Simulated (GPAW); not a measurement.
**Ge K ELNES/XANES of Fe3Ge (Pm-3m) from DFT**

What does one-electron theory with a core hole give for the Ge K edge of Fe3Ge (Pm-3m)?

Calculated with GPAW 26.7.0; X-ray absorption from dipole matrix elements to empty bands, plane-wave PAW LDA.

This is a report of a sequence of runs, with most program output left out.

## Step 1: The starting structure

The structure is cubic, space group Pm-3m (No. 221). Conventional cell: a = 3.661 Å, b = 3.661 Å, c = 3.661 Å, α = 90.00°, β = 90.00°, γ = 90.00°. Ge has 12 Fe at 2.59 Å nearest. Nearest to Fe lie 4 Ge at 2.59 Å and 8 Fe at 2.59 Å. Farther neighbours are not listed.

As a file:

```cif
data_structure
_symmetry_space_group_name_H-M 'Pm-3m'
_symmetry_Int_Tables_number 221
_cell_length_a 3.6605
_cell_length_b 3.6605
_cell_length_c 3.6605
_cell_angle_alpha 90.000
_cell_angle_beta 90.000
_cell_angle_gamma 90.000
_cell_volume 49.05
loop_
_atom_site_label
_atom_site_type_symbol
_atom_site_symmetry_multiplicity
_atom_site_Wyckoff_symbol
_atom_site_fract_x
_atom_site_fract_y
_atom_site_fract_z
_atom_site_occupancy
Ge1 Ge 1 a 0.00000 0.00000 0.00000 1
Fe1 Fe 3 c 0.50000 0.00000 0.50000 1
```

## Step 2: The field without a hole

The ground state comes first: it tells whether the system has a gap, which decides how the excited electron is treated.

Input file scf.py:

```python
import numpy as np
from ase import Atoms
from ase.parallel import parprint, paropen
from gpaw import GPAW, PW, FermiDirac, Mixer, MixerDif, setup_paths
from gpaw.test import gen
setup_paths.insert(0, '.')
gen('Ge', name='nch1s', xcname='LDA', corehole=(1, 0, 0), write_xml=True)
from gpaw.mpi import world
world.barrier()

atoms = Atoms('GeFe3',
    cell=[[3.66050052, 0, 0],
     [0, 3.66050052, 0],
     [0, 0, 3.66050052]],
    scaled_positions=[[0, 0, 0],
     [0.5, 0, 0.5],
     [0.5, 0.5, 0],
     [0, 0.5, 0.5]],
    magmoms=[0.0, 4.0, 4.0, 4.0],
    pbc=True)
atoms.calc = calc = GPAW(legacy_gpaw=True, mode=PW(430), xc='LDA', setups={0: 'nch1s'},
    kpts={'size': (7, 7, 7), 'gamma': True}, occupations=FermiDirac(0.05),
    charge=0, mixer=MixerDif(0.05, 8, 50), maxiter=150,
    convergence={'density': 0.0001}, txt='scf.txt')
energy = atoms.get_potential_energy() + calc.get_reference_energy()
ef = calc.get_fermi_level()
out = dict(energy=energy, fermi=ef, forces=atoms.get_forces().tolist(), magmoms=atoms.get_magnetic_moments().tolist())
parprint(f'all-electron energy {energy:.4f} eV, Fermi level {ef:.4f} eV')
ev = np.array([[calc.get_eigenvalues(k, s) for k in range(len(calc.get_ibz_k_points()))] for s in range(calc.get_number_of_spins())])
out['homo'], out['lumo'], out['counts'] = ev[ev < ef].max(), ev[ev > ef].min(), sorted(set((ev < ef).sum((0, 2)).tolist()))
out['filled'] = (ev[:, 0] < ef).sum(1).tolist()
import json
with paropen('out.json', 'w') as f:
    json.dump(out, f)
```

Command:

```bash
$ OMP_NUM_THREADS=1 mpirun -n 4 gpaw python scf.py
```

It took 14 s on 4 MPI ranks of Arm Neoverse V1, shared host; peak memory 0.21 GiB; 56 s of CPU time.

The mesh shows no gap, so the system is treated as a metal and the core electron is put at the Fermi level (neutral cell).

Site moments (μB): -0.07, 2.09, 2.09, 2.09.

## Step 3: Spectrum without a core hole, 

Without a hole the spectrum is the empty density of states of the right symmetry on the absorber, weighted by matrix elements. It needs only the small cell and serves as the baseline. The data set with a hole of occupation 0 only carries the core orbital.

Input file xas.py:

```python
import numpy as np
from ase import Atoms
from ase.parallel import parprint, paropen
from gpaw import GPAW, PW, FermiDirac, Mixer, MixerDif, setup_paths
from gpaw.test import gen
setup_paths.insert(0, '.')
gen('Ge', name='nch1s', xcname='LDA', corehole=(1, 0, 0), write_xml=True)
from gpaw.mpi import world
world.barrier()

atoms = Atoms('GeFe3',
    cell=[[3.66050052, 0, 0],
     [0, 3.66050052, 0],
     [0, 0, 3.66050052]],
    scaled_positions=[[0, 0, 0],
     [0.5, 0, 0.5],
     [0.5, 0.5, 0],
     [0, 0.5, 0.5]],
    magmoms=[0.0, 4.0, 4.0, 4.0],
    pbc=True)
atoms.calc = calc = GPAW(legacy_gpaw=True, mode=PW(430), xc='LDA', setups={0: 'nch1s'},
    kpts={'size': (9, 9, 9), 'gamma': True}, occupations=FermiDirac(0.1),
    charge=0, mixer=MixerDif(0.05, 8, 50), maxiter=150,
    convergence={'density': 0.0001}, txt='scf.txt')
energy = atoms.get_potential_energy() + calc.get_reference_energy()
ef = calc.get_fermi_level()
out = dict(energy=energy, fermi=ef, forces=atoms.get_forces().tolist(), magmoms=atoms.get_magnetic_moments().tolist())
parprint(f'all-electron energy {energy:.4f} eV, Fermi level {ef:.4f} eV')
ev = np.array([[calc.get_eigenvalues(k, s) for k in range(len(calc.get_ibz_k_points()))] for s in range(calc.get_number_of_spins())])
out['homo'], out['lumo'], out['counts'] = ev[ev < ef].max(), ev[ev > ef].min(), sorted(set((ev < ef).sum((0, 2)).tolist()))
out['filled'] = (ev[:, 0] < ef).sum(1).tolist()

from ase.units import Ha
from gpaw.xas import dipole_matrix_elements
nb = int(calc.get_number_of_electrons() / 2) + 47
top = nb
nscf = calc.fixed_density(kpts={'size': (5, 5, 5), 'gamma': True},
    convergence={'eigenstates': 1.0}, txt='nscf.txt')
nscf.diagonalize_full_hamiltonian(nbands=nb)
cell = atoms.cell.array
ops = [cell.T @ U.T @ np.linalg.inv(cell.T) for U in nscf.wfs.kd.symmetry.op_scc]
E = np.arange(-25, 34, 0.1)
fwhm = np.interp(E, [4, 25], [1.96, 3.5])
Y, X, zero, highest = 0, 0, 1e9, 1e9
for spin in range(nscf.get_number_of_spins()):
    wfs = nscf.wfs
    A = dipole_matrix_elements(wfs.setups[0])
    eps = np.zeros((wfs.kd.nibzkpts, nb))
    d = np.zeros((3, A.shape[1], wfs.kd.nibzkpts, nb), complex)
    for kpt in wfs.kpt_u:
        if kpt.s == spin and 0 in kpt.P_ani:
            eps[kpt.k] = kpt.eps_n * Ha
            d[:, :, kpt.k] = (kpt.weight * wfs.nspins / 2) ** 0.5 * np.inner(A, kpt.P_ani[0])
    world.sum(eps)
    world.sum(d)
    T = np.einsum('amkn,bmkn->abkn', d, d.conj()).real
    T = sum(np.einsum('ai,ijkn,bj->abkn', R, T, R) for R in ops) / len(ops)
    empty = eps > ef
    zero, highest = min(zero, eps[empty].min()), min(highest, eps[:, top - 1].min())
    lines = [(eps, T, empty)] if spin == 0 else lines + [(eps, T, empty)]
for eps, T, empty in lines:
    f = np.einsum('aakn->akn', T).reshape(3, -1)
    x = eps.ravel() - zero
    w = np.interp(x, E, fwhm) / 2.35482
    g = np.exp(-0.5 * ((E[:, None] - x) / w) ** 2) / (w * (2 * np.pi) ** 0.5)
    Y = Y + (f * empty.ravel()) @ g.T
    X = X + (f * ~empty.ravel()) @ g.T
out.update(E=E.round(2).tolist(), xas=Y.tolist(), xes=X.tolist(), zero=zero, valid=highest - zero, nk=len(eps), nb=nb)
for i in range(0, len(E), 10):
    parprint(f'{E[i]:7.2f}', *(f'{v:10.3e}' for v in Y[:, i]))
import json
with paropen('out.json', 'w') as f:
    json.dump(out, f)
```

Command:

```bash
$ OMP_NUM_THREADS=1 mpirun -n 4 gpaw python xas.py
```

Run time: 36 s. Hardware: 4 MPI ranks; peak memory 0.2 GiB.

The run ended with an error.

The program stopped, so this step gives no result.

## Step 4: Supercell without a hole, the energy reference

The photon energy needs a difference of total energies, so the cell and mesh of the coming hole run are first run without a hole.

scf.py: that of step 2 with these lines changed.

```diff
@@ -10,14 +10,42 @@
 
-atoms = Atoms('GeFe3',
-    cell=[[3.66050052, 0, 0],
-     [0, 3.66050052, 0],
-     [0, 0, 3.66050052]],
+atoms = Atoms('Ge8Fe24',
+    cell=[[7.32100104, 0, 0],
+     [0, 7.32100104, 0],
+     [0, 0, 7.32100104]],
     scaled_positions=[[0, 0, 0],
+     [0, 0, 0.5],
+     [0, 0.5, 0],
+     [0.5, 0, 0],
+     [0, 0.5, 0.5],
      [0.5, 0, 0.5],
      [0.5, 0.5, 0],
-     [0, 0.5, 0.5]],
-    magmoms=[0.0, 4.0, 4.0, 4.0],
+     [0.5, 0.5, 0.5],
+     [0.25, 0, 0.25],
+     [0.25, 0, 0.75],
+     [0.25, 0.5, 0.25],
+     [0.75, 0, 0.25],
+     [0.25, 0.5, 0.75],
+     [0.75, 0, 0.75],
+     [0.75, 0.5, 0.25],
+     [0.75, 0.5, 0.75],
+     [0.25, 0.25, 0],
+     [0.25, 0.25, 0.5],
+     [0.25, 0.75, 0],
+     [0.75, 0.25, 0],
+     [0.25, 0.75, 0.5],
+     [0.75, 0.25, 0.5],
+     [0.75, 0.75, 0],
+     [0.75, 0.75, 0.5],
+     [0, 0.25, 0.25],
+     [0, 0.25, 0.75],
+     [0, 0.75, 0.25],
+     [0.5, 0.25, 0.25],
+     [0, 0.75, 0.75],
+     [0.5, 0.25, 0.75],
+     [0.5, 0.75, 0.25],
+     [0.5, 0.75, 0.75]],
+    magmoms=[0.0, 0.0, 0.0, 0.0, 0.0, 0.0, 0.0, 0.0, 4.0, 4.0, 4.0, 4.0, 4.0, 4.0, 4.0, 4.0, 4.0, 4.0, 4.0, 4.0, 4.0, 4.0, 4.0, 4.0, 4.0, 4.0, 4.0, 4.0, 4.0, 4.0, 4.0, 4.0],
     pbc=True)
 atoms.calc = calc = GPAW(legacy_gpaw=True, mode=PW(430), xc='LDA', setups={0: 'nch1s'},
-    kpts={'size': (7, 7, 7), 'gamma': True}, occupations=FermiDirac(0.05),
+    kpts={'size': (3, 3, 3), 'gamma': True}, occupations=FermiDirac(0.1),
     charge=0, mixer=MixerDif(0.05, 8, 50), maxiter=150,
```

Command:

```bash
$ OMP_NUM_THREADS=1 mpirun -n 4 gpaw python scf.py
```

The job ended after 5.1 min (4 MPI ranks; peak memory 0.81 GiB).

Reference energy: -1285818.178 eV with the cores included.

## Step 5: Spectrum with XCH, Ge atom 1

The holes are 7.3 Å apart. In GPAW the data set carries the hole's charge, so charge=0 means a charged cell and charge=-1 a neutral one. The excited electron is kept in the cell, where it fills the lowest empty states and screens the hole. After the field has converged, empty bands are computed with the density fixed and the dipole matrix elements are summed.

The absorber has 12 Fe at 2.59 Å (cuboctahedral, site symmetry m-3m).

xas.py: that of step 3 with these lines changed.

```diff
@@ -6,3 +6,3 @@
 setup_paths.insert(0, '.')
-gen('Ge', name='nch1s', xcname='LDA', corehole=(1, 0, 0), write_xml=True)
+gen('Ge', name='fch1s', xcname='LDA', corehole=(1, 0, 1), write_xml=True)
 from gpaw.mpi import world
@@ -10,15 +10,43 @@
 
-atoms = Atoms('GeFe3',
-    cell=[[3.66050052, 0, 0],
-     [0, 3.66050052, 0],
-     [0, 0, 3.66050052]],
+atoms = Atoms('Ge8Fe24',
+    cell=[[7.32100104, 0, 0],
+     [0, 7.32100104, 0],
+     [0, 0, 7.32100104]],
     scaled_positions=[[0, 0, 0],
+     [0, 0, 0.5],
+     [0, 0.5, 0],
+     [0.5, 0, 0],
+     [0, 0.5, 0.5],
      [0.5, 0, 0.5],
      [0.5, 0.5, 0],
-     [0, 0.5, 0.5]],
-    magmoms=[0.0, 4.0, 4.0, 4.0],
+     [0.5, 0.5, 0.5],
+     [0.25, 0, 0.25],
+     [0.25, 0, 0.75],
+     [0.25, 0.5, 0.25],
+     [0.75, 0, 0.25],
+     [0.25, 0.5, 0.75],
+     [0.75, 0, 0.75],
+     [0.75, 0.5, 0.25],
+     [0.75, 0.5, 0.75],
+     [0.25, 0.25, 0],
+     [0.25, 0.25, 0.5],
+     [0.25, 0.75, 0],
+     [0.75, 0.25, 0],
+     [0.25, 0.75, 0.5],
+     [0.75, 0.25, 0.5],
+     [0.75, 0.75, 0],
+     [0.75, 0.75, 0.5],
+     [0, 0.25, 0.25],
+     [0, 0.25, 0.75],
+     [0, 0.75, 0.25],
+     [0.5, 0.25, 0.25],
+     [0, 0.75, 0.75],
+     [0.5, 0.25, 0.75],
+     [0.5, 0.75, 0.25],
+     [0.5, 0.75, 0.75]],
+    magmoms=[0.0, 0.0, 0.0, 0.0, 0.0, 0.0, 0.0, 0.0, 4.0, 4.0, 4.0, 4.0, 4.0, 4.0, 4.0, 4.0, 4.0, 4.0, 4.0, 4.0, 4.0, 4.0, 4.0, 4.0, 4.0, 4.0, 4.0, 4.0, 4.0, 4.0, 4.0, 4.0],
     pbc=True)
-atoms.calc = calc = GPAW(legacy_gpaw=True, mode=PW(430), xc='LDA', setups={0: 'nch1s'},
-    kpts={'size': (9, 9, 9), 'gamma': True}, occupations=FermiDirac(0.1),
-    charge=0, mixer=MixerDif(0.05, 8, 50), maxiter=150,
+atoms.calc = calc = GPAW(legacy_gpaw=True, mode=PW(430), xc='LDA', setups={0: 'fch1s'},
+    kpts={'size': (3, 3, 3), 'gamma': True}, occupations=FermiDirac(0.1),
+    charge=-1, mixer=MixerDif(0.05, 8, 50), maxiter=150,
     convergence={'density': 0.0001}, txt='scf.txt')
@@ -34,10 +62,9 @@
 from gpaw.xas import dipole_matrix_elements
-nb = int(calc.get_number_of_electrons() / 2) + 47
-top = nb
-nscf = calc.fixed_density(kpts={'size': (5, 5, 5), 'gamma': True},
-    convergence={'eigenstates': 1.0}, txt='nscf.txt')
-nscf.diagonalize_full_hamiltonian(nbands=nb)
+nb = int(calc.get_number_of_electrons() / 2) + 355
+top, nb = nb, nb + 8 + nb // 12
+nscf = calc.fixed_density(kpts={'size': (3, 3, 3), 'gamma': True}, nbands=nb,
+    convergence={'bands': top, 'eigenstates': 1e-5}, maxiter=60, txt='nscf.txt')
 cell = atoms.cell.array
 ops = [cell.T @ U.T @ np.linalg.inv(cell.T) for U in nscf.wfs.kd.symmetry.op_scc]
-E = np.arange(-25, 34, 0.1)
+E = np.arange(-6, 34, 0.1)
 fwhm = np.interp(E, [4, 25], [1.96, 3.5])
```

Command:

```bash
$ OMP_NUM_THREADS=1 mpirun -n 4 gpaw python xas.py
```

It took 14 min on 4 MPI ranks; peak memory 1.2 GiB.

The Ge K spectrum, Ge atom 1, excited-electron core hole (neutral cell) (energy from the lowest empty level; intensity scaled to a mean of 1 over the first 20 eV):

```
E (eV)  intensity
  -2.0       0.01
  -1.4       0.05
  -0.8       0.18
  -0.2       0.43
   0.4       0.71
   1.0       0.95
   1.6       1.12
   2.2       1.17
   2.8       1.06
   3.4       0.88
   4.0       0.76
   4.6       0.72
   5.2       0.80
   5.8       1.05
   6.4       1.41
   7.0       1.69
   7.6       1.74
   8.2       1.62
   8.8       1.47
   9.4       1.38
  10.0       1.37
  10.6       1.36
  11.2       1.27
  11.8       1.10
  12.4       0.89
  13.0       0.74
  13.6       0.68
  14.2       0.71
  14.8       0.75
  15.4       0.76
  16.0       0.73
  16.6       0.68
  17.2       0.64
  17.8       0.63
  18.4       0.66
  19.0       0.73
  19.6       0.80
  20.2       0.85
  20.8       0.87
  21.4       0.83
  22.0       0.77
  22.6       0.69
  23.2       0.63
  23.8       0.58
  24.4       0.57
  25.0       0.58
  25.6       0.61
  26.2       0.64
  26.8       0.67
  27.4       0.68
  28.0       0.68
  28.6       0.68
  29.2       0.68
  29.8       0.68
  30.4       0.68
  31.0       0.69
  31.6       0.72
```

Main maxima below 30 eV (height): 2.0 eV (1.17), 7.4 eV (1.75), 15.2 eV (0.76) and 20.6 eV (0.87). A K edge sees empty p states on the absorber.

The energy difference (zero at 11084 eV) isn't read as a photon energy: for so heavy an absorber the terms left out (the hole's spin, the functional's error) amount to tens of eV or more.

## Step 6: Supercell without a hole, the energy reference

The cell changes for the next run, so it gets a reference energy of its own.

scf.py: that of step 4 with these lines changed.

```diff
@@ -10,10 +10,7 @@
 
-atoms = Atoms('Ge8Fe24',
-    cell=[[7.32100104, 0, 0],
-     [0, 7.32100104, 0],
-     [0, 0, 7.32100104]],
+atoms = Atoms('Ge4Fe12',
+    cell=[[3.66050052, 3.66050052, 3.66050052],
+     [-3.66050052, 3.66050052, -3.66050052],
+     [-3.66050052, -3.66050052, 3.66050052]],
     scaled_positions=[[0, 0, 0],
-     [0, 0, 0.5],
-     [0, 0.5, 0],
-     [0.5, 0, 0],
      [0, 0.5, 0.5],
@@ -21,4 +18,6 @@
      [0.5, 0.5, 0],
-     [0.5, 0.5, 0.5],
-     [0.25, 0, 0.25],
+     [0.25, 0.75, 0],
+     [0.25, 0.25, 0.5],
+     [0.75, 0.75, 0.5],
+     [0.75, 0.25, 0],
      [0.25, 0, 0.75],
@@ -26,23 +25,8 @@
      [0.75, 0, 0.25],
-     [0.25, 0.5, 0.75],
-     [0.75, 0, 0.75],
-     [0.75, 0.5, 0.25],
      [0.75, 0.5, 0.75],
-     [0.25, 0.25, 0],
-     [0.25, 0.25, 0.5],
-     [0.25, 0.75, 0],
-     [0.75, 0.25, 0],
-     [0.25, 0.75, 0.5],
-     [0.75, 0.25, 0.5],
-     [0.75, 0.75, 0],
-     [0.75, 0.75, 0.5],
-     [0, 0.25, 0.25],
+     [0.5, 0.25, 0.25],
+     [0.5, 0.75, 0.75],
      [0, 0.25, 0.75],
-     [0, 0.75, 0.25],
-     [0.5, 0.25, 0.25],
-     [0, 0.75, 0.75],
-     [0.5, 0.25, 0.75],
-     [0.5, 0.75, 0.25],
-     [0.5, 0.75, 0.75]],
-    magmoms=[0.0, 0.0, 0.0, 0.0, 0.0, 0.0, 0.0, 0.0, 4.0, 4.0, 4.0, 4.0, 4.0, 4.0, 4.0, 4.0, 4.0, 4.0, 4.0, 4.0, 4.0, 4.0, 4.0, 4.0, 4.0, 4.0, 4.0, 4.0, 4.0, 4.0, 4.0, 4.0],
+     [0, 0.75, 0.25]],
+    magmoms=[0.0, 0.0, 0.0, 0.0, 4.0, 4.0, 4.0, 4.0, 4.0, 4.0, 4.0, 4.0, 4.0, 4.0, 4.0, 4.0],
     pbc=True)
```

Command:

```bash
$ OMP_NUM_THREADS=1 mpirun -n 4 gpaw python scf.py
```

Wall time 57 s (4 MPI ranks); peak memory 0.52 GiB.

Reference energy: -642909.152 eV with the cores included.

## Step 7: Spectrum with XCH, Ge atom 1

A smaller cell brings the holes closer; here they are 6.3 Å apart.

Changed against the first core-hole run: supercell atoms from 32 to 16.

xas.py: that of step 5 with these lines changed.

```diff
@@ -10,10 +10,7 @@
 
-atoms = Atoms('Ge8Fe24',
-    cell=[[7.32100104, 0, 0],
-     [0, 7.32100104, 0],
-     [0, 0, 7.32100104]],
+atoms = Atoms('Ge4Fe12',
+    cell=[[3.66050052, 3.66050052, 3.66050052],
+     [-3.66050052, 3.66050052, -3.66050052],
+     [-3.66050052, -3.66050052, 3.66050052]],
     scaled_positions=[[0, 0, 0],
-     [0, 0, 0.5],
-     [0, 0.5, 0],
-     [0.5, 0, 0],
      [0, 0.5, 0.5],
@@ -21,4 +18,6 @@
      [0.5, 0.5, 0],
-     [0.5, 0.5, 0.5],
-     [0.25, 0, 0.25],
+     [0.25, 0.75, 0],
+     [0.25, 0.25, 0.5],
+     [0.75, 0.75, 0.5],
+     [0.75, 0.25, 0],
      [0.25, 0, 0.75],
@@ -26,23 +25,8 @@
      [0.75, 0, 0.25],
-     [0.25, 0.5, 0.75],
-     [0.75, 0, 0.75],
-     [0.75, 0.5, 0.25],
      [0.75, 0.5, 0.75],
-     [0.25, 0.25, 0],
-     [0.25, 0.25, 0.5],
-     [0.25, 0.75, 0],
-     [0.75, 0.25, 0],
-     [0.25, 0.75, 0.5],
-     [0.75, 0.25, 0.5],
-     [0.75, 0.75, 0],
-     [0.75, 0.75, 0.5],
-     [0, 0.25, 0.25],
+     [0.5, 0.25, 0.25],
+     [0.5, 0.75, 0.75],
      [0, 0.25, 0.75],
-     [0, 0.75, 0.25],
-     [0.5, 0.25, 0.25],
-     [0, 0.75, 0.75],
-     [0.5, 0.25, 0.75],
-     [0.5, 0.75, 0.25],
-     [0.5, 0.75, 0.75]],
-    magmoms=[0.0, 0.0, 0.0, 0.0, 0.0, 0.0, 0.0, 0.0, 4.0, 4.0, 4.0, 4.0, 4.0, 4.0, 4.0, 4.0, 4.0, 4.0, 4.0, 4.0, 4.0, 4.0, 4.0, 4.0, 4.0, 4.0, 4.0, 4.0, 4.0, 4.0, 4.0, 4.0],
+     [0, 0.75, 0.25]],
+    magmoms=[0.0, 0.0, 0.0, 0.0, 4.0, 4.0, 4.0, 4.0, 4.0, 4.0, 4.0, 4.0, 4.0, 4.0, 4.0, 4.0],
     pbc=True)
@@ -62,5 +46,5 @@
 from gpaw.xas import dipole_matrix_elements
-nb = int(calc.get_number_of_electrons() / 2) + 355
+nb = int(calc.get_number_of_electrons() / 2) + 179
 top, nb = nb, nb + 8 + nb // 12
-nscf = calc.fixed_density(kpts={'size': (3, 3, 3), 'gamma': True}, nbands=nb,
+nscf = calc.fixed_density(kpts={'size': (4, 4, 4), 'gamma': True}, nbands=nb,
     convergence={'bands': top, 'eigenstates': 1e-5}, maxiter=60, txt='nscf.txt')
```

Command:

```bash
$ OMP_NUM_THREADS=1 mpirun -n 4 gpaw python xas.py
```

It took 3.7 min on 4 MPI ranks; peak memory 0.73 GiB; 15 min of CPU time.

```
E (eV)  first run  this run
  -2.0       0.01      0.01
  -1.0       0.13      0.13
   0.0       0.53      0.53
   1.0       0.95      0.95
   2.0       1.17      1.17
   3.0       1.00      0.99
   4.0       0.76      0.74
   5.0       0.75      0.79
   6.0       1.17      1.17
   7.0       1.69      1.60
   8.0       1.67      1.71
   9.0       1.43      1.53
  10.0       1.37      1.28
  11.0       1.31      1.17
  12.0       1.03      1.10
  13.0       0.74      0.89
  14.0       0.69      0.71
  15.0       0.76      0.65
  16.0       0.73      0.65
  17.0       0.65      0.66
  18.0       0.64      0.71
  19.0       0.73      0.77
  20.0       0.84      0.78
  21.0       0.86      0.75
  22.0       0.77      0.74
  23.0       0.65      0.75
  24.0       0.57      0.70
  25.0       0.58      0.61
  26.0       0.63      0.57
  27.0       0.68      0.58
  28.0       0.68      0.63
  29.0       0.68      0.66
  30.0       0.68      0.67
```

The scaled spectrum changes by 8 % r.m.s. The highest intensity below 24 eV goes from 7.4 eV (1.75) to 7.8 eV (1.72).

The photon energy of the zero moves by -0.00 eV.

(Part 1 of 2 ends here.)

[Logs are printed without paths, hosts, clocks, repeated set-up lines and the standing remarks that a program may print on its own settings, such as how far it seeks lower states.]

[Hosts, paths, dates, database ids (printed as entryN), source tags and the programs' standing remarks are cut or masked in the printed files.]

[Lists of maxima count a maximum above −3 eV only where it reaches 4 % of the highest in the window and stands out from its surroundings by 2 % of it (1.5 % where it reaches 55 %); shoulders and weaker maxima are passed over, and of the rest the first, up to two pre-edge ones and the few strongest are named.]
